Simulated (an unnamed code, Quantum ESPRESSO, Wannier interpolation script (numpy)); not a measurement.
**Spin Hall response of free-standing square Pt monolayer, spacing 2.603 A**

How well does free-standing square Pt monolayer, spacing 2.603 A turn a charge current into a spin current?

Program: the unnamed code. Level of theory: PBEsol, plane waves, spinors with spin–orbit coupling; Wannier interpolation. Results are calculated unless marked as measured.

**1. The structure**

The cell holds 1 atom: 1 Pt. Its edges and angles: a = 2.603 Å, b = 2.603 Å, c = 14.000 Å, α = 90.0°, β = 90.0°, γ = 90.0°. model lattice. Vacuum lies along c.

 

**2. The state with spin–orbit coupling**

Without spin–orbit coupling the anomalous Hall conductivity of a collinear magnet vanishes, so the run uses two-component states. It also sets the energy scale for the windows of the Wannier step. With the coupling on, the direction of the moments lowers the symmetry and decides which components may be finite. A path through the zone is solved too, as a test for the model.

Starting order: parallel moments, majority spin along (0.00, 0.00, 1.00).

File input.yaml:

```yaml
crystal:
  lattice:
    - [2.603, 0.0, 0.0]
    - [0.0, 2.603, 0.0]
    - [0.0, 0.0, 14.0]
  atoms:
    - { symbol: Pt, position: [0.0, 0.0, 0.5], spin: 0.6, spin_axis: [0.0, 0.0, 1.0] }
kpoints:
  mp_grid: { grid: [8, 8, 1] }
  band_path:
    path: [[0.0, 0.0, 0.0], [0.0, 0.5, 0.0], [0.5, 0.5, 0.0], [0.0, 0.0, 0.0]]
    npoints: 15
scf:
  occupations: { method: fermi_dirac, width: 0.05 }
  n_extra_bands: 10
  max_iter: 120
hamiltonian:
  xc: pbesol
  pseudopotentials: { kind: nc_fr }
magnetization:
  noncollinear: true
  spin_orbit: true
basis:
  ecutwfc: 910.0
output:
  write_bands: true
  eigenvalues: true
checkpoint:
  write: ck
```

The run is started by

```bash
$ dft run input.yaml --threads 2 --pin off --max-ram 6144MiB --backend cpu --events-out ev --progress --plain --runs-dir out
```

Numbers of over 12 decimals in the logs are rounded to 6 here.

The program printed:

```text
Warning: basis.ecutwfc = 910 eV is below the records' recommended 1142.878222 eV, and the density's cutoff is lower with it unless basis.ecutrho_ratio is high enough to keep the records' density cutoff: compare with a run at a higher cutoff
scf.n_extra_bands = 10 over 18 filled bands (N_el = 18.0): the run solves 28 bands
Engine: dft, aarch64-unknown-linux-gnu
Pseudopotentials: kind: nc_fr
Pseudopotential: Pt, nc_fr, valence charge 18, recommended cutoff 1142.878222 eV (normal), Pt.nc_fr.paw (PseudoDojo's, or run here from an input of PseudoDojo's: the run reads no file of this project's for it)
Functional definition: PBEsol
  exchange = pbesol_x
  correlation = pbesol_c
Crystal: 1 atoms, lattice volume = 94.859 Å³
Basis set: ecut = 910 eV, 5901 PW (Γ)
Bands: 28, of which v1, the nominal top of the filled ones, is band 18 counted from 1 (17 counted from 0)
Symmetry: 8 space group operations + 8 with time reversal
Magnetic group: BNS 123.345 (UNI 1005), of the structure as read, at distance tolerance 4.6e-5 Å
k-points: 15 of 64 (time reversal used)
Projection manifold: j_resolved (fully-relativistic pseudo-atomic orbitals)
Non-local potential: Pt, projectors of the file, l = 0: 2, l = 1: 4, l = 2: 4, l = 3: 4
Initial density: superposition of atomic densities (neutral atoms: chi_scale 0, normalization atom)
Starting moments: Σ|m| = 0.6 μB on 1 of 1 site
Initial wavefunctions: pseudopotential atomic-orbital guess
Functional: x = pbesol(κ = 0.804, μ = 0.123457), c = pbesol(β = 0.046)
SCF iter   1: F=—  HF=-3557.258429 eV  |F-HF|=—  |Δ(HF+E_count)|=         —  Δρ=3.77e-2  dr2=1.30e0  dr2_m=1.09e-1  ethr=3.10e-3  |M|=1.77e-1 ∫|m|=1.93e-1 μB  |m|>n=1.4e-1 m-floor=1.4e-1 τ_xc=0.0e0 mc-row=1.4e-1  β_m=0.30  ⟨swp⟩=8.8  Hψ=2707  notcnv=0  defer=3
preconditioner: auto → none  [insulator: Δε(μ)=0.118 eV  Ē_g=8.952 eV  σ=0.050 eV  W_gap=0.51  n_scr=8 (ndim 8)  ℏωp=12.1 eV  f_vac=0.704  D(μ)=1.20/eV (n_scr^D=6)  ε∞_Penn≈2.8]
SCF iter   2: F=—  HF=-3556.921307 eV  |F-HF|=—  |Δ(HF+E_count)|=   3.37e-1  Δρ=1.58e-2  dr2=6.79e-2  dr2_m=5.44e-2  ethr=3.10e-3  |M|=1.71e-1 ∫|m|=1.85e-1 μB  |m|>n=1.2e-1 m-floor=1.2e-1 τ_xc=1.4e-4 mc-row=1.2e-1  β_m=0.30  ⟨swp⟩=2.7  Hψ=806  notcnv=0  defer=56
SCF iter   3: F=—  HF=-3556.912200 eV  |F-HF|=—  |Δ(HF+E_count)|=   9.11e-3  Δρ=1.16e-2  dr2=1.74e-2  dr2_m=2.94e-2  ethr=3.77e-4  |M|=1.60e-1 ∫|m|=1.73e-1 μB  |m|>n=1.0e-1 m-floor=1.0e-1 τ_xc=1.8e-4 mc-row=1.0e-1  β_m=0.30  ⟨swp⟩=2.7  Hψ=636  notcnv=0  defer=58
SCF iter   4: F=—  HF=-3556.912152 eV  |F-HF|=—  |Δ(HF+E_count)|=   4.82e-5  Δρ=8.77e-3  dr2=9.35e-4  dr2_m=1.67e-2  ethr=9.65e-5  |M|=1.47e-1 ∫|m|=1.58e-1 μB  |m|>n=5.5e-2 m-floor=5.6e-2 τ_xc=2.1e-4 mc-row=5.6e-2 uncertified=598  β_m=0.30  ⟨swp⟩=2.9  Hψ=670  notcnv=0  defer=58
SCF iter   5: F=—  HF=-3556.914164 eV  |F-HF|=—  |Δ(HF+E_count)|=   2.01e-3  Δρ=7.18e-3  dr2=1.51e-4  dr2_m=1.12e-2  ethr=5.19e-6  |M|=1.24e-1 ∫|m|=1.35e-1 μB  |m|>n=1.8e-2 m-floor=3.0e-2 τ_xc=1.9e-4 mc-row=3.0e-2 uncertified=2422  β_m=0.30  ⟨swp⟩=2.7  Hψ=685  notcnv=0  defer=58
SCF iter   6: F=—  HF=-3556.915620 eV  |F-HF|=—  |Δ(HF+E_count)|=   1.46e-3  Δρ=5.81e-3  dr2=2.40e-5  dr2_m=7.34e-3  ethr=8.40e-7  |M|=1.07e-1 ∫|m|=1.18e-1 μB  |m|>n=5.9e-3 m-floor=8.2e-3 τ_xc=1.7e-4 mc-row=8.2e-3 uncertified=2530  β_m=0.30  ⟨swp⟩=2.1  Hψ=548  notcnv=0  defer=58
Mixer restart at iter 6: flushing history
spin-set hold released at iteration 6 (site moments contracting): the magnetisation degrees of freedom join the quasi-Newton model from the next iteration; the mixer history was flushed
SCF iter   7: F=—  HF=-3556.916482 eV  |F-HF|=—  |Δ(HF+E_count)|=   8.62e-4  Δρ=4.78e-3  dr2=1.85e-5  dr2_m=4.96e-3  ethr=1.33e-7  |M|=9.25e-2 ∫|m|=1.02e-1 μB  |m|>n=9.5e-4 m-floor=9.5e-4 τ_xc=1.5e-4 mc-row=9.5e-4 uncertified=2232  β_m=0.48  ⟨swp⟩=2.7  Hψ=702  notcnv=0  defer=58
SCF iter   8: F=—  HF=-3556.918776 eV  |F-HF|=—  |Δ(HF+E_count)|=   2.29e-3  Δρ=1.63e-3  dr2=6.77e-5  dr2_m=5.79e-4  ethr=1.03e-7  |M|=4.02e-2 ∫|m|=4.62e-2 μB  |m|>n=0.0e0 m-floor=0.0e0 τ_xc=9.3e-5 mc-row=0.0e0 uncertified=58  β_m=0.67  ⟨swp⟩=3.1  Hψ=815  notcnv=0  defer=58
SCF iter   9: F=—  HF=-3556.919204 eV  |F-HF|=—  |Δ(HF+E_count)|=   4.28e-4  Δρ=5.03e-4  dr2=6.79e-5  dr2_m=5.83e-5  ethr=1.03e-7  |M|=1.30e-2 ∫|m|=1.63e-2 μB  |m|>n=0.0e0 m-floor=0.0e0 τ_xc=2.1e-5 mc-row=0.0e0 uncertified=838  β_m=0.68  ⟨swp⟩=3.1  Hψ=897  notcnv=0  defer=58
SCF iter  10: F=—  HF=-3556.919246 eV  |F-HF|=—  |Δ(HF+E_count)|=   4.29e-5  Δρ=1.63e-4  dr2=7.39e-6  dr2_m=6.92e-6  ethr=1.03e-7  |M|=4.10e-3 ∫|m|=5.52e-3 μB  |m|>n=0.0e0 m-floor=0.0e0 τ_xc=1.3e-5 mc-row=0.0e0 uncertified=8  β_m=0.68  ⟨swp⟩=3.1  Hψ=708  notcnv=0  defer=58
SCF iter  11: F=—  HF=-3556.919252 eV  |F-HF|=—  |Δ(HF+E_count)|=   5.71e-6  Δρ=3.88e-5  dr2=9.32e-7  dr2_m=5.62e-7  ethr=4.11e-8  |M|=4.65e-4 ∫|m|=9.73e-4 μB  |m|>n=0.0e0 m-floor=0.0e0 τ_xc=3.2e-6 mc-row=0.0e0  β_m=0.64  ⟨swp⟩=2.0  Hψ=619  notcnv=0  defer=58
SCF iter  12: F=—  HF=-3556.919252 eV  |F-HF|=—  |Δ(HF+E_count)|=   1.28e-7  Δρ=1.84e-5  dr2=1.81e-8  dr2_m=1.47e-7  ethr=5.56e-10  |M|=1.11e-4 ∫|m|=2.52e-4 μB  |m|>n=0.0e0 m-floor=0.0e0 τ_xc=1.3e-6 mc-row=0.0e0  β_m=0.82  ⟨swp⟩=10.9  Hψ=2413  notcnv=0
SCF iter  13: F=—  HF=-3556.919252 eV  |F-HF|=—  |Δ(HF+E_count)|=   1.16e-7  Δρ=2.48e-6  dr2=2.40e-9  dr2_m=1.83e-9  ethr=1.01e-10  |M|=1.58e-5 ∫|m|=4.20e-5 μB  |m|>n=0.0e0 m-floor=0.0e0 τ_xc=1.1e-7 mc-row=0.0e0  β_m=0.80  ⟨swp⟩=5.7  Hψ=1517  notcnv=0
SCF iter  14: F=—  HF=-3556.919252 eV  |F-HF|=—  |Δ(HF+E_count)|=  8.64e-10  Δρ=3.35e-7  dr2=4.97e-11  dr2_m=4.65e-11  ethr=1.33e-11  |M|=1.37e-6 ∫|m|=5.84e-6 μB  |m|>n=0.0e0 m-floor=0.0e0 τ_xc=7.5e-9 mc-row=0.0e0  β_m=0.90  ⟨swp⟩=3.9  Hψ=1223  notcnv=0
SCF iter  15: F=-3556.919252 eV  HF=-3556.919252 eV  |F-HF|=6.37e-12  |Δ(HF+E_count)|=  3.59e-11  Δρ=6.76e-8  dr2=4.29e-13  dr2_m=1.85e-12  ethr=1.00e-12  |M|=1.37e-7 ∫|m|=1.15e-6 μB  |m|>n=0.0e0 m-floor=0.0e0 τ_xc=2.5e-11 mc-row=0.0e0  ⟨swp⟩=3.7  Hψ=1059  notcnv=0
WARN: the starting moments were not kept: the SCF closed with an absolute magnetisation of 1.1e-6 μB, where they sum to 0.6 μB in size (1 site). That is at most 0.1 of that sum. Measured as dr2_m measures the in/out step, that magnetisation stands 4.0e-13 eV from none, at or under the dr2_threshold of 1.0e-7 eV: it is no larger than a step whose dr2_m would equal this threshold. The system may hold no moment; this SC [...]
SCF 1 converged in 15 iterations: F = -3556.919252 eV  dr2 = 4.29e-13
NSCF: frozen V_eff on 46 k-points
SCF converged after 15 iterations
Magnetization: |M| = 0.0000 μB,  M = (-0.0000, +0.0000, +0.0000) μB
Absolute magnetization: 0.0000 μB (∫|m|)
  site 0: m = (-0.0000, -0.0000, +0.0000) μB, |m| = 0.0000 μB  (R = 1.07 Å)
Free energy (F): -3556.919252 eV
Harris-Foulkes:  -3556.919252 eV  (|F-HF|=6.37e-12)
Internal energy: -3556.906519 eV  (E = F + TS)
E sigma→0 (E₀):  -3556.912886 eV
Entropy (-TS):   -0.012733 eV (-12.733 meV/atom)
Fermi energy:    -1.636465 eV
--- Per-component energies (eV) ---
  E_band       = -565.355827
  E_kinetic    = 1014.252682
  E_local      = -10052.420526  (includes V_loc(G=0)·N_el)
  E_nonlocal   = 209.935185
  E_hartree    = 4361.164060
  E_xc         = -642.005542
  E_vxc        = -459.451310  (∫ρ·V_xc dr)
  E_ewald      = 1552.167622
  E_smearing   = -0.012733  (= −TS)
  E_closure    = -0.000000  (closes the sum)
  Σ components = -3556.919252   (vs F -3556.919252, Δ=0.00e0)
--- Band table (eV; the first three rows and the last of 15) ---
  k-point 0: bands = [... 14 lower, -1.8770, -1.8770, -1.6788, -1.6788, -0.6890, -0.6890, 0.2622, 0.2622, ... 6 higher]
  k-point 1: bands = [... 14 lower, -2.5187, -2.5187, -1.7931, -1.7931, -1.0511, -1.0511, 1.1460, 1.1460, ... 6 higher]
  k-point 2: bands = [... 14 lower, -3.0238, -3.0238, -2.1906, -2.1906, -1.3335, -1.3335, 2.6437, 2.6437, ... 6 higher]
  k-point 14: bands = [... 14 lower, -1.7387, -1.7387, 0.6836, 0.6836, 4.4297, 4.4297, 6.3833, 6.3833, ... 6 higher]
```

The job ended after 39 s (2 threads of Arm Neoverse V2, shared host; peak memory 0.71 GiB).

In the SCF lines HF is the Harris–Foulkes energy and dr2 the Hartree energy of the density residual, in eV; the loop may stop once dr2 is under the threshold and the program's other checks hold. Hψ counts applications of the Hamiltonian.

This step gave:

| Quantity | Value |
| --- | --- |
| Fermi energy | -1.636 eV |
| magnetization | 0 μB |

The spin moment about the atom, smooth weight 0.5 Å wide vanishes on all atoms.

The moments are lost.

The cutoff lies under the one recommended for these potentials, to save time; total energies need not be converged at it.

**3. The Wannier set**

The dense sums are done on a tight-binding model made from this coarse mesh. The frozen window covers the Fermi energy, where the model has to be best; the outer window reaches high to give the trial orbitals states to project on.

Trial orbitals: Pt 6s, Pt 6p and Pt 5d (18 spinor functions). The windows are counted from the Fermi energy of the run before: outer to 38.0 eV above it, frozen to 3.0 eV.

input.yaml, the sections that differ from step 2:

```yaml
kpoints:
  mp_grid: { grid: [8, 8, 1] }
checkpoint:
  read: ck
  post_process_only: true
output:
  wannier:
    kmesh: [5, 5, 1]
    projections:
      - { species: Pt, l: s, shell: 6 }
      - { species: Pt, l: p, shell: 6 }
      - { species: Pt, l: d, shell: 5 }
    seedname: w
    disentanglement: { window: [-8.45, 36.36], frozen_window: [-8.45, 1.36] }
# crystal, scf, hamiltonian, magnetization, basis: as in step 2
```

The program printed:

```text
[...]
Pt: the file doesn't list 6p, so it is added from the neutral free atom
[...]
Crystal: 1 atoms, lattice volume = 94.859 Å³
Basis set: ecut = 910 eV, 5901 PW (Γ)
Bands: 28, of which v1, the nominal top of the filled ones, is band 18 counted from 1 (17 counted from 0)
Symmetry: 8 space group operations + 8 with time reversal
[...]
k-points: 15 of 64 (time reversal used)
Projection manifold: j_resolved (fully-relativistic pseudo-atomic orbitals)
[...]
Stability of the state it starts from, as read at its close in the noncollinear treatment: not read negative (Ritz values of 1 − χ₀K, real part plus size of imaginary part, from 0.42 to 0.42, by its mixing steps under the symmetry group of the SCF that read it)
Starting moments: Σ|m| = 0.6 μB on 1 of 1 site; this step starts from the density that it was given
[...]
NSCF: frozen V_eff on 15 k-points
SCF 1: post-processed at a frozen density
[...]
the Wannier pass solved 9 of the 25 points of its mesh, and has the states at the others by symmetry: states obtained by the crystal's operations at points that were solved too leave a residual of 2.27e-13 eV (read by the count's bands and the next), within 1.11e-5 eV
[...]
post-processed at a frozen density (a non-self-consistent diagonalisation pass)
Frozen density: held to its close (this run's Kohn–Sham map moves it by 1.015 times the closing residual that it is held to, a close tighter than 2.5e-8 e/Å³ being held as that figure; up to 4 times is held)
Magnetization: |M| = 0.0000 μB,  M = (+0.0000, -0.0000, +0.0000) μB
Absolute magnetization: 0.0000 μB (∫|m|)
  site 0: m = (-0.0000, +0.0000, +0.0000) μB, |m| = 0.0000 μB  (R = 1.07 Å)
Free energy (F): -3556.919252 eV
[...]
Internal energy: -3556.906519 eV  (E = F + TS)
E sigma→0 (E₀):  -3556.912886 eV
Entropy (-TS):   -0.012733 eV (-12.733 meV/atom)
Fermi energy:    -1.636465 eV
[...]
--- Band table (eV; the first three rows and the last of 15) ---
  k-point 0: bands = [... 14 lower, -1.8770, -1.8770, -1.6788, -1.6788, -0.6890, -0.6890, 0.2622, 0.2622, ... 6 higher]
  k-point 1: bands = [... 14 lower, -2.5187, -2.5187, -1.7931, -1.7931, -1.0511, -1.0511, 1.1460, 1.1460, ... 6 higher]
  k-point 2: bands = [... 14 lower, -3.0238, -3.0238, -2.1906, -2.1906, -1.3335, -1.3335, 2.6437, 2.6437, ... 6 higher]
  k-point 14: bands = [... 14 lower, -1.7387, -1.7387, 0.6836, 0.6836, 4.4297, 4.4297, 6.3833, 6.3833, ... 6 higher]
```

Run time: 1.8 min. Hardware: 2 threads; peak memory 0.92 GiB; 3.5 min of CPU time.

The run wrote the overlaps, projections and energies for the next step.

[end of part 1 of 2]

[Logs and program files are shortened in this print: banners, set-up blocks, solver, clock and traceback lines can be left out without a mark of their own.]

[Logs are printed without paths, hosts, clocks, repeated set-up lines and the standing remarks that a program may print on its own settings, such as how far it seeks lower states.]

[Hosts, paths, dates, database ids (printed as entryN), source tags and the programs' standing remarks are cut or masked in the printed files.]

[Where a cell is said to come from a database of computed structures, the database is the Materials Project.]

[Lattice constants of own cells that a recipe calls measured were typed without a cited source.]

[This study's Quantum ESPRESSO runs used version 7.5.]
